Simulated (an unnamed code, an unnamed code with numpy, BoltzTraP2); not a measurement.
# Carriers in CdSiN2 (invented, alpha-NaFeO2 type), part 2 of 2

Aim: where do the bands of CdSiN2 (invented, alpha-NaFeO2 type) have their extrema, how heavy are electrons and holes, and what Seebeck coefficient follows?

unnamed code; DFT PBE, scalar-relativistic, plane waves, PAW.

So far, gap on the ground-state mesh (eV): step 2 (a first look on a coarse mesh) 0.585; step 3 (relaxing cell and atoms) 1.02; step 4 (relaxing cell and atoms, k-mesh 12×12×12, smearing width 0.02 eV) 1.01; step 9 (k-mesh 12×12×12, smearing width 0.01 eV, other band count) 1.01.

## Step 10: Boltzmann transport at constant relaxation time

The bands are interpolated by star functions and summed on a fine mesh. With rigid bands and one relaxation time τ, the Seebeck coefficient is free of τ and the conductivities scale with it.

This step: DFT PBE, scalar-relativistic, plane waves, PAW (unnamed code with numpy post-processing).

Numbers from this step:

```yaml
hole_density_of_states_mass_at_300_k: 2.67 m_e, all valleys
electron_density_of_states_mass_at_300_k: 0.209 m_e, all valleys; rough where light
gap_used: 0.9751 eV
```

Rigid bands, constant relaxation time; rows that the mesh does not resolve are left out; y agrees with x. Transport, by row, the first 40 of 48 rows:

| T (K) | doping (cm^-3, + holes) | mu - E_VBM (eV) | S x (uV/K) | S z (uV/K) | sigma/tau x (1/(Ω m s)) | sigma/tau z (1/(Ω m s)) | kappa_e/tau x (W/(m K s)) | kappa_e/tau z (W/(m K s)) | S² sigma/tau x (W/(m K² s)) | S² sigma/tau z (W/(m K² s)) | R_H, B along z (cm³/C) | Lorenz number (1e-8 V²/K²) | conductivity mass (m_e) | minority/majority carriers | mean S with tau ~ 1/DOS (uV/K) |
| --- | --- | --- | --- | --- | --- | --- | --- | --- | --- | --- | --- | --- | --- | --- | --- |
| 300 | -1.00e21 | 1.797 | -46.9 | -29.6 | 3.00e19 | 1.11e20 | 2.40e14 | 8.42e14 | 6.61e10 | 9.67e10 | -0.0069 | 2.58 | 0.495 | 7.00e-32 | 32.5 |
| 300 | -3.00e20 | 1.506 | -16.6 | -24 | 1.31e19 | 4.45e19 | 9.48e13 | 3.25e14 | 3.61e9 | 2.57e10 | -0.0212 | 2.42 | 0.358 | 1.80e-26 | -0.9 |
| 300 | -1.00e20 | 1.276 | -32.9 | -39.2 | 6.30e18 | 1.73e19 | 4.48e13 | 1.25e14 | 6.84e9 | 2.66e10 | -0.0632 | 2.39 | 0.282 | 4.00e-22 | -11.5 |
| 300 | -3.00e19 | 1.123 | -66.8 | -73.4 | 2.38e18 | 5.78e18 | 1.60e13 | 3.96e13 | 1.06e10 | 3.12e10 | -0.21 | 2.26 | 0.241 | 4.90e-19 | -36.8 |
| 300 | -1.00e19 | 1.044 | -120.5 | -128 | 8.95e17 | 2.03e18 | 5.51e12 | 1.29e13 | 1.30e10 | 3.32e10 | -0.629 | 2.09 | 0.221 | 3.10e-17 | -82.3 |
| 300 | -3.00e18 | 0.9913 | -203.5 | -211.2 | 2.86e17 | 6.23e17 | 1.63e12 | 3.73e12 | 1.18e10 | 2.78e10 | -2.1 | 1.95 | 0.212 | 8.10e-16 | -158.5 |
| 300 | -1.00e18 | 0.956 | -291.3 | -298.9 | 9.72e16 | 2.09e17 | 5.35e11 | 1.22e12 | 8.24e9 | 1.87e10 | -6.29 | 1.89 | 0.209 | 9.50e-15 | -242.9 |
| 300 | -1.00e17 | 0.8933 | -486.4 | -493.9 | 9.81e15 | 2.10e16 | 5.31e10 | 1.21e11 | 2.32e9 | 5.12e9 | -62.9 | 1.86 | 0.208 | 1.10e-12 | -436.1 |
| 300 | 1.00e17 | 0.1809 | 815.6 | 815.8 | 3.10e15 | 7.17e15 | 1.76e10 | 4.08e10 | 2.06e9 | 4.77e9 | 61.6 | 1.9 | 0.632 | 1.10e-12 | 765 |
| 300 | 1.00e18 | 0.1213 | 617.2 | 617.4 | 3.10e16 | 7.17e16 | 1.76e11 | 4.08e11 | 1.18e10 | 2.73e10 | 6.16 | 1.9 | 0.632 | 1.10e-14 | 566.7 |
| 300 | 3.00e18 | 0.0927 | 522.7 | 522.9 | 9.30e16 | 2.15e17 | 5.29e11 | 1.23e12 | 2.54e10 | 5.88e10 | 2.05 | 1.9 | 0.632 | 1.20e-15 | 472.3 |
| 300 | 1.00e19 | 0.061 | 419.6 | 419.8 | 3.10e17 | 7.16e17 | 1.77e12 | 4.10e12 | 5.46e10 | 1.26e11 | 0.616 | 1.9 | 0.633 | 1.10e-16 | 369.5 |
| 300 | 3.00e19 | 0.0309 | 326.6 | 326.8 | 9.28e17 | 2.14e18 | 5.33e12 | 1.24e13 | 9.90e10 | 2.29e11 | 0.205 | 1.92 | 0.634 | 1.10e-17 | 277.5 |
| 300 | 1.00e20 | -0.006 | 228.5 | 228.6 | 3.08e18 | 7.12e18 | 1.81e13 | 4.21e13 | 1.61e11 | 3.72e11 | 0.0616 | 1.96 | 0.637 | 7.90e-19 | 182.5 |
| 300 | 3.00e20 | -0.0502 | 147.8 | 148.1 | 9.15e18 | 2.12e19 | 5.65e13 | 1.32e14 | 2.00e11 | 4.64e11 | 0.0205 | 2.07 | 0.643 | 4.80e-20 | 108.4 |
| 300 | 1.00e21 | -0.1295 | 79.5 | 80.7 | 2.98e19 | 6.92e19 | 2.00e14 | 4.71e14 | 1.88e11 | 4.51e11 | 0.00621 | 2.26 | 0.656 | 6.60e-22 | 51.2 |
| 600 | -1.00e21 | 1.775 | -79.4 | -55.5 | 3.05e19 | 1.08e20 | 5.49e14 | 1.75e15 | 1.93e11 | 3.33e11 | -0.00683 | 2.81 | 0.5 | 3.90e-16 | 46 |
| 600 | -3.00e20 | 1.495 | -36.7 | -49.5 | 1.28e19 | 4.39e19 | 1.93e14 | 6.54e14 | 1.73e10 | 1.08e11 | -0.0216 | 2.49 | 0.364 | 2.90e-13 | -1.9 |
| 600 | -1.00e20 | 1.265 | -65.3 | -77.3 | 6.08e18 | 1.70e19 | 8.04e13 | 2.37e14 | 2.59e10 | 1.02e11 | -0.0642 | 2.27 | 0.29 | 7.50e-11 | -28 |
| 600 | -3.00e19 | 1.105 | -123.5 | -135 | 2.23e18 | 5.60e18 | 2.70e13 | 7.20e13 | 3.41e10 | 1.02e11 | -0.213 | 2.08 | 0.252 | 5.60e-9 | -78.5 |
| 600 | -1.00e19 | 1.011 | -197.7 | -209.4 | 8.13e17 | 1.94e18 | 9.16e12 | 2.36e13 | 3.18e10 | 8.51e10 | -0.639 | 1.96 | 0.237 | 1.00e-7 | -147.9 |
| 600 | -3.00e18 | 0.9344 | -292.7 | -304.5 | 2.53e17 | 5.91e17 | 2.75e12 | 7.00e12 | 2.17e10 | 5.48e10 | -2.13 | 1.9 | 0.231 | 1.50e-6 | -240.4 |
| 600 | -1.00e18 | 0.8732 | -384.7 | -396.5 | 8.54e16 | 1.98e17 | 9.17e11 | 2.33e12 | 1.26e10 | 3.11e10 | -6.39 | 1.88 | 0.229 | 1.50e-5 | -331.5 |
| 600 | -1.00e17 | 0.7523 | -580.7 | -592.5 | 8.61e15 | 1.99e16 | 1.03e11 | 2.60e11 | 2.90e9 | 6.98e9 | -63.7 | 2.09 | 0.228 | 0.0015 | -528.1 |
| 600 | 1.00e17 | 0.4168 | 902.3 | 904.2 | 3.02e15 | 7.04e15 | 6.81e10 | 1.61e11 | 2.46e9 | 5.75e9 | 60.5 | 3.78 | 0.647 | 0.0015 | 560.1 |
| 600 | 1.00e18 | 0.2977 | 712.8 | 714.7 | 3.01e16 | 7.00e16 | 3.52e11 | 8.36e11 | 1.53e10 | 3.57e10 | 6.19 | 1.97 | 0.65 | 1.50e-5 | 655.5 |
| 600 | 3.00e18 | 0.2408 | 618.3 | 620.2 | 9.02e16 | 2.10e17 | 1.05e12 | 2.49e12 | 3.45e10 | 8.07e10 | 2.06 | 1.96 | 0.65 | 1.70e-6 | 564 |
| 600 | 1.00e19 | 0.1782 | 514.8 | 516.7 | 3.01e17 | 7.00e17 | 3.49e12 | 8.29e12 | 7.97e10 | 1.87e11 | 0.619 | 1.96 | 0.65 | 1.50e-7 | 461 |
| 600 | 3.00e19 | 0.1202 | 420.7 | 422.6 | 9.01e17 | 2.10e18 | 1.05e13 | 2.49e13 | 1.60e11 | 3.75e11 | 0.206 | 1.96 | 0.65 | 1.60e-8 | 367.2 |
| 600 | 1.00e20 | 0.0541 | 319 | 321 | 3.00e18 | 6.98e18 | 3.52e13 | 8.36e13 | 3.05e11 | 7.19e11 | 0.0619 | 1.98 | 0.652 | 1.40e-9 | 266.5 |
| 600 | 3.00e20 | -0.0135 | 229.9 | 232.2 | 8.94e18 | 2.08e19 | 1.08e14 | 2.56e14 | 4.72e11 | 1.12e12 | 0.0207 | 2.03 | 0.655 | 1.20e-10 | 179.6 |
| 600 | 1.00e21 | -0.1111 | 143.3 | 146.2 | 2.92e19 | 6.87e19 | 3.76e14 | 8.92e14 | 6.00e11 | 1.47e12 | 0.00621 | 2.15 | 0.665 | 5.60e-12 | 97.3 |
| 900 | -1.00e21 | 1.741 | -106.2 | -80.4 | 3.08e19 | 1.04e20 | 8.70e14 | 2.61e15 | 3.48e11 | 6.73e11 | -0.00678 | 2.91 | 0.51 | 1.10e-10 | 42.6 |
| 900 | -3.00e20 | 1.472 | -68.5 | -79.6 | 1.26e19 | 4.26e19 | 3.29e14 | 1.01e15 | 5.89e10 | 2.70e11 | -0.0222 | 2.74 | 0.375 | 1.20e-8 | -4.8 |
| 900 | -1.00e20 | 1.244 | -98.2 | -114.6 | 5.74e18 | 1.65e19 | 1.14e14 | 3.47e14 | 5.53e10 | 2.17e11 | -0.0658 | 2.28 | 0.302 | 6.60e-7 | -46.9 |
| 900 | -3.00e19 | 1.072 | -168.7 | -184.8 | 2.06e18 | 5.38e18 | 3.59e13 | 1.04e14 | 5.85e10 | 1.84e11 | -0.218 | 2.06 | 0.267 | 2.00e-5 | -114.7 |
| 900 | -1.00e19 | 0.9588 | -250.5 | -266.5 | 7.33e17 | 1.85e18 | 1.23e13 | 3.47e13 | 4.60e10 | 1.31e11 | -0.653 | 1.99 | 0.255 | 2.60e-4 | -194.6 |
| 900 | -3.00e18 | 0.855 | -347.2 | -363.2 | 2.27e17 | 5.63e17 | 4.27e12 | 1.17e13 | 2.74e10 | 7.43e10 | -2.16 | 2.22 | 0.25 | 0.0033 | -292 |
| 900 | -1.00e18 | 0.7688 | -423.2 | -439.8 | 7.91e16 | 1.95e17 | 3.07e12 | 7.88e12 | 1.42e10 | 3.78e10 | -6.17 | 4.41 | 0.246 | 0.029 | -382.2 |
| 900 | -1.00e17 | 0.653 | -294.6 | -318.7 | 2.18e16 | 5.34e16 | 7.00e12 | 1.70e13 | 1.90e9 | 5.42e9 | -17.2 | 35.5 | - | 0.57 | -501.9 |

Mean of the diagonal. Seebeck coefficient against p-type doping:

| p-type doping (cm^-3) | 300 K (μV/K) | 600 K (μV/K) | 900 K (μV/K) |
| --- | --- | --- | --- |
| 1.0e17 | 816 | 903 | -20.4 |
| 1.0e18 | 617 | 714 | 660 |
| 3.0e18 | 523 | 619 | 666 |
| 1.0e19 | 420 | 515 | 576 |
| 3.0e19 | 327 | 421 | 482 |
| 1.0e20 | 228 | 320 | 380 |
| 3.0e20 | 148 | 231 | 289 |
| 1.0e21 | 79.9 | 144 | 197 |

The density of states by energy, zero at the valence-band maximum; read off at these points:

| energy (eV) | density of states (states/eV/cell) |
| --- | --- |
| -1.5 | 2.02 |
| -1.4 | 1.83 |
| -1.3 | 1.83 |
| -1.2 | 2.18 |
| -1.1 | 2.22 |
| -1.0 | 2.21 |
| -0.9 | 2.40 |
| -0.8 | 2.51 |
| -0.7 | 2.68 |
| -0.6 | 3.32 |
| -0.5 | 2.64 |
| -0.4 | 1.40 |
| -0.3 | 0.853 |
| -0.2 | 0.612 |
| -0.1 | 0.402 |
| 0.0 | 0.046 |
| 0.1 | 0 |
| 0.2 | 0 |
| 0.3 | 0 |
| 0.4 | 0 |
| 0.5 | 0 |
| 0.6 | 0 |
| 0.7 | 0 |
| 0.8 | 0 |
| 0.9 | 0 |
| 1.0 | 0.004 |
| 1.1 | 0.01 |
| 1.2 | 0.0180 |
| 1.3 | 0.023 |
| 1.4 | 0.0320 |
| 1.5 | 0.05 |
| 1.6 | 0.064 |
| 1.7 | 0.0870 |
| 1.8 | 0.258 |
| 1.9 | 0.416 |
| 2.0 | 0.694 |
| 2.1 | 0.856 |
| 2.2 | 0.992 |
| 2.3 | 1.17 |
| 2.4 | 1.40 |

The hot, lightly doped rows show conduction by both carriers. Its onset is set by the gap, which a semilocal level does not get right.

Settings: bands on 18×18×18 points, 3237 star functions (5 a point), sums on 120×120×120; no shift of the gap.

The thermal density-of-states mass of electrons, 0.21 mₑ, agrees with 0.21 mₑ from the curvature and the valley count.

## Step 11: The same bands in BoltzTraP2

A public code on the same bands checks the own sums.

This step: DFT PBE, scalar-relativistic, plane waves, PAW; rigid bands, constant relaxation time (BoltzTraP2 26.3.1).

Command:

```bash
$ btp2 -vv -n 2 interpolate -m 3 -e -0.1 -E 0.1 boltztrap.boltztrap
$ btp2 -vv -n 2 integrate interpolation.bt2 200:900:200
```

Wall time 6.2 s (2 threads of Arm Neoverse V2, shared host); peak memory 0.51 GiB.

Resolved: 1.6 or more steps of the interpolation mesh to the thermal or Fermi wavevector, and some 400 points in the thermal shell; interpolated between the rows of .condtens and .halltens to the stated doping; y agrees with x. Transport, by row, the first 40 of 48 rows:

| T (K) | doping (cm^-3, + holes) | mu - E_VBM (eV) | S x (uV/K) | S z (uV/K) | sigma/tau x (1/(Ω m s)) | sigma/tau z (1/(Ω m s)) | kappa_e/tau x (W/(m K s)) | kappa_e/tau z (W/(m K s)) | R_H xyz, B along z (cm³/C) | resolved by the mesh |
| --- | --- | --- | --- | --- | --- | --- | --- | --- | --- | --- |
| 200 | -1.00e21 | 1.803 | -47.9 | -39.5 | 3.02e19 | 1.08e20 | 1.45e14 | 5.45e14 | -0.00661 | no |
| 200 | -3.00e20 | 1.505 | 4.1 | -12.7 | 1.30e19 | 3.90e19 | 6.47e13 | 2.39e14 | -0.0216 | no |
| 200 | -1.00e20 | 1.279 | -22.5 | -54.4 | 5.63e18 | 1.61e19 | 3.42e13 | 8.49e13 | -0.0713 | no |
| 200 | -3.00e19 | 1.124 | -19.8 | -42.7 | 2.52e18 | 6.24e18 | 1.05e13 | 2.31e13 | -0.203 | no |
| 200 | -1.00e19 | 1.05 | -94.3 | -76.4 | 8.03e17 | 2.08e18 | 4.78e12 | 9.06e12 | -0.72 | no |
| 200 | -1.00e18 | 0.9769 | -259.7 | -241.1 | 1.07e17 | 2.14e17 | 2.31e11 | 9.50e11 | -5.81 | no |
| 200 | 1.00e18 | 0.0703 | 558 | 564.2 | 3.23e16 | 7.18e16 | 1.22e11 | 2.72e11 | 5.98 | no |
| 200 | 1.00e19 | 0.0296 | 361.4 | 367.7 | 3.21e17 | 7.16e17 | 1.23e12 | 2.72e12 | 0.601 | no |
| 200 | 3.00e19 | 0.0085 | 270.6 | 276.6 | 9.54e17 | 2.14e18 | 3.70e12 | 8.18e12 | 0.202 | no |
| 200 | 1.00e20 | -0.0193 | 178.3 | 181.8 | 3.11e18 | 7.14e18 | 1.26e13 | 2.80e13 | 0.0612 | no |
| 200 | 3.00e20 | -0.0569 | 107.8 | 106.4 | 9.10e18 | 2.12e19 | 3.97e13 | 9.12e13 | 0.0207 | no |
| 200 | 1.00e21 | -0.1329 | 57.4 | 56.8 | 2.99e19 | 6.91e19 | 1.40e14 | 3.26e14 | 0.0062 | no |
| 400 | -1.00e21 | 1.792 | -60.1 | -41.1 | 3.01e19 | 1.09e20 | 3.38e14 | 1.15e15 | -0.00689 | yes |
| 400 | -3.00e20 | 1.502 | -19.1 | -31.5 | 1.30e19 | 4.35e19 | 1.25e14 | 4.45e14 | -0.0215 | no |
| 400 | -1.00e20 | 1.274 | -44.4 | -55.3 | 6.19e18 | 1.71e19 | 6.00e13 | 1.66e14 | -0.0639 | no |
| 400 | -3.00e19 | 1.118 | -81.8 | -94.7 | 2.33e18 | 5.72e18 | 2.07e13 | 5.05e13 | -0.212 | no |
| 400 | -1.00e19 | 1.036 | -151.3 | -159.6 | 8.71e17 | 1.98e18 | 6.88e12 | 1.65e13 | -0.629 | no |
| 400 | -1.00e18 | 0.9322 | -329.7 | -339.5 | 9.46e16 | 2.04e17 | 6.55e11 | 1.59e12 | -6.17 | no |
| 400 | 1.00e18 | 0.1768 | 655.5 | 658 | 3.07e16 | 7.05e16 | 2.34e11 | 5.39e11 | 6.15 | no |
| 400 | 1.00e19 | 0.0968 | 457.7 | 460.1 | 3.07e17 | 7.05e17 | 2.35e12 | 5.42e12 | 0.615 | no |
| 400 | 3.00e19 | 0.0574 | 364.3 | 366.5 | 9.20e17 | 2.11e18 | 7.08e12 | 1.63e13 | 0.205 | no |
| 400 | 1.00e20 | 0.011 | 264.6 | 266.2 | 3.05e18 | 7.03e18 | 2.38e13 | 5.53e13 | 0.0618 | no |
| 400 | 3.00e20 | -0.0406 | 180.1 | 181.1 | 9.05e18 | 2.10e19 | 7.33e13 | 1.72e14 | 0.0207 | no |
| 400 | 1.00e21 | -0.1252 | 103.1 | 105.5 | 2.97e19 | 6.92e19 | 2.57e14 | 6.13e14 | 0.00621 | no |
| 600 | -1.00e21 | 1.775 | -79.5 | -55.5 | 3.05e19 | 1.08e20 | 5.50e14 | 1.76e15 | -0.00684 | yes |
| 600 | -3.00e20 | 1.495 | -35.9 | -48.6 | 1.28e19 | 4.38e19 | 1.93e14 | 6.58e14 | -0.0217 | yes |
| 600 | -1.00e20 | 1.265 | -65.8 | -78.4 | 6.10e18 | 1.71e19 | 8.07e13 | 2.38e14 | -0.0638 | no |
| 600 | -3.00e19 | 1.105 | -122.5 | -135.4 | 2.24e18 | 5.59e18 | 2.74e13 | 7.21e13 | -0.213 | no |
| 600 | -1.00e19 | 1.011 | -196.8 | -210.1 | 8.19e17 | 1.93e18 | 9.21e12 | 2.36e13 | -0.635 | no |
| 600 | -1.00e18 | 0.8735 | -384.1 | -397.4 | 8.63e16 | 1.97e17 | 9.14e11 | 2.31e12 | -6.31 | no |
| 600 | 1.00e18 | 0.2977 | 712.6 | 715.3 | 3.00e16 | 6.98e16 | 3.50e11 | 8.29e11 | 6.19 | yes |
| 600 | 1.00e19 | 0.1782 | 514.7 | 517.4 | 3.00e17 | 6.98e17 | 3.50e12 | 8.26e12 | 0.619 | yes |
| 600 | 3.00e19 | 0.1202 | 420.7 | 423.3 | 9.01e17 | 2.09e18 | 1.05e13 | 2.49e13 | 0.206 | yes |
| 600 | 1.00e20 | 0.0541 | 319.1 | 321.7 | 2.99e18 | 6.96e18 | 3.53e13 | 8.35e13 | 0.062 | yes |
| 600 | 3.00e20 | -0.0136 | 230.2 | 232.8 | 8.92e18 | 2.08e19 | 1.08e14 | 2.55e14 | 0.0207 | yes |
| 600 | 1.00e21 | -0.1112 | 143.6 | 146.7 | 2.92e19 | 6.89e19 | 3.75e14 | 8.90e14 | 0.00621 | yes |
| 800 | -1.00e21 | 1.753 | -97.9 | -72.2 | 3.08e19 | 1.06e20 | 7.68e14 | 2.34e15 | -0.00679 | yes |
| 800 | -3.00e20 | 1.481 | -56.2 | -68.3 | 1.26e19 | 4.31e19 | 2.79e14 | 8.94e14 | -0.022 | yes |
| 800 | -1.00e20 | 1.252 | -87.1 | -102.7 | 5.88e18 | 1.68e19 | 1.02e14 | 3.09e14 | -0.0648 | no |
| 800 | -3.00e19 | 1.085 | -154.2 | -169.7 | 2.12e18 | 5.46e18 | 3.31e13 | 9.30e13 | -0.216 | no |

Where its mesh resolves the carriers it lies within 1 µV/K of the own sums, in the mean over directions.

## Step 12: Another input tried, k-mesh 12×12×12

In this try the input is made faulty on purpose, to show what that does.

An input tried on the way.

This step: DFT PBE, scalar-relativistic, plane waves, PAW (unnamed code).

input.yaml

```yaml
crystal:
  lattice:
    - [1.4607639066, 0.8433724347, 5.5414494718]
    - [-1.4607639066, 0.8433724347, 5.5414494718]
    - [0.0, -1.6867448694, 5.5414494718]
  atoms:
    - { symbol: Cd, position: [1.0, 0.0, 0.0] }
    - { symbol: Si, position: [0.5, 0.5, 0.5] }
    - { symbol: "N", position: [0.2255594622, 0.2255594622, 0.2255594622] }
    - { symbol: "N", position: [0.7744405378, 0.7744405378, 0.7744405378] }
kpoints:
  mp_grid: { grid: [12, 12, 12] }
hamiltonian:
  xc: pbe
scf:
  occupations: { method: fermi_dirac, width: 0.05, conduction_electrons: -0.2 }
output:
  forces: true
  stress: true
  eigenvalues: true
```

Command:

```bash
$ dft run input.yaml --threads 2 --pin off --max-ram 5120MiB --backend cpu --events-out ev --progress --plain --runs-dir out
```

It took 0.02 s on 2 threads; peak memory 0.03 GiB.

The program refused the input before any cycle.

The program's message: “Error: invalid value for `scf.occupations.conduction_electrons`: must be finite and ≥ 0.01; got -0.2”

The fault put into the input: a negative number of excited electrons.

## Step 13: Another input tried

input.yaml: that of step 12 with these lines changed.

```diff
@@ -15,3 +15,3 @@
 scf:
-  occupations: { method: fermi_dirac, width: 0.05, conduction_electrons: -0.2 }
+  occupations: { method: fixed }
 output:
@@ -20 +20,5 @@
   eigenvalues: true
+phonons:
+  method: dfpt
+  qpoints: [[0, 0, 0]]
+  electron_phonon_deformation_potentials: { window_half_width: 1.0 }
```

It took 0.02 s on 2 threads; peak memory 0.031 GiB.

The input was rejected at the start.

The program's message: “Error: phonons.electron_phonon_deformation_potentials: without scf.occupations: <smearing|tetrahedron|explicit> — under fixed occupations the pass over k and k+q converges the filled bands alone, so t …”

The fault put into the input: the export needs empty bands converged at k and k + q, which fixed occupations do not give.

## Step 14: Outcome

```json
{
 "gap": "0.975 eV, indirect",
 "valence-band maximum": "Γ–S0 at 0.58",
 "conduction-band minimum": "Γ",
 "electron masses (mₑ)": "0.126, 0.265, 0.265",
 "hole masses (mₑ)": "0.326, 1.01, 1.49",
 "hole valleys": "6",
 "Seebeck coefficient at 300 K, n-type 1e19 cm⁻³ (x, y, z)": "-120, -120, -128 µV/K",
 "Seebeck coefficient at 300 K, p-type 1e19 cm⁻³ (x, y, z)": "420, 420, 420 µV/K"
}
```

In words: CdSiN2 (invented, alpha-NaFeO2 type) has an indirect gap of 0.98 eV at this level, from Γ–S0 at 0.58 to Γ, with conductivity masses of 0.19 mₑ (from the curvature) for electrons and 0.64 mₑ for holes. The conduction valley is anisotropic: its heaviest mass is 2.1 times its lightest. At 1e20 cm⁻³ and 300 K the power factor over τ is larger for holes, by a factor of 17; equal relaxation times are assumed, which favours heavy bands. At low doping and high temperature, carriers excited across this gap cut the Seebeck coefficient and raise the Lorenz number. BoltzTraP2 and the finer own interpolation differ by 0 µV/K in the median over 8 shared points, 1 at most. Between 1e17 and 1e18 cm⁻³ the Seebeck coefficient of holes falls by 198 µV/K, the (k/e) ln 10 = 198 µV/K a decade of a non-degenerate gas. Semilocal functionals usually give gaps that are too small, and light masses that are too light along with them. Spin–orbit coupling is left out, which can shift and split bands of the heavier elements. The structure was built on a prototype and is not known to exist; its stability against other structures was not tested. Heavy hole masses rest on level differences of a few meV, which the changing plane-wave count disturbs at this cutoff; they can be off by a quarter.

[Launcher and loader lines and one remark on files are left out of these logs.]

[Logs are printed without paths, hosts, clocks, repeated set-up lines and the standing remarks that a program may print on its own settings, such as how far it seeks lower states.]

[Hosts, paths, dates, database ids (printed as entryN), source tags and the programs' standing remarks are cut or masked in the printed files.]
